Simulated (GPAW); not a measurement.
A Ru chain with two Pd atoms in line: relaxation, then transmission at several levels. The cell holds 18 atoms: 16 Ru and 2 Pd. Cell: a = 9.000 Å, b = 9.000 Å, c = 41.000 Å, α = 90.0°, β = 90.0°, γ = 90.0°. Regions: left lead, 8 atoms (8 Ru); channel, 2 atoms (2 Pd); right lead, 8 atoms (8 Ru). Vacuum lies along a and b. The structure is stacked along c, and the current runs across the ab planes. The calculation used GPAW LCAO, PAW setups; Landauer transmission from Green's functions with principal layers (ASE), zero bias (and 2 further levels or steps) in GPAW 26.7.0, with DZP basis, PBE, grid spacing 0.2 Å, smearing width 0.1 eV, energies (-2, 2, 0.025) eV, broadening 0.0001 eV, 1×1×2 SCF mesh, 10 k-points along the leads, period 11.25 Å, temperature 300 K, bias (0.1, 0.2, 0.5, 1, 1.5, 2) V in one of its runs. The conductance is 1.42 G₀ and the transmission at the Fermi level, mean of the spins is 1.42. It took 7 runs, 39 min in all on 1 thread of Arm Neoverse V2, shared host (the runs of this entry). In the dzp basis the junction conducts 1.42 G₀ at 300 K, with T = 1.42 a spin at the Fermi level; no smaller basis tried comes within 10 % of that conductance. Relaxation moved atoms by up to 0.10 Å and took the conductance from 1.89 to 1.42 G₀, as a ratio a larger change than the step from dzp to the minimal basis. The leads kept an estimated spacing and the cell its length, so the junction may be under some tension or compression. The geometry comes from the orbital basis, which tends to overbind, and kept the symmetry of the start, so a structure of lower symmetry may lie lower. The run had no spin polarisation, so a magnetic state, which chains and small molecules with open shells often have, wasn't tested. The currents use the zero-bias T(E) throughout, which holds only while the bias is small against the distance to the nearest feature.

[Hosts, paths, dates, database ids (printed as entryN), source tags and the programs' standing remarks are cut or masked in the printed files.]
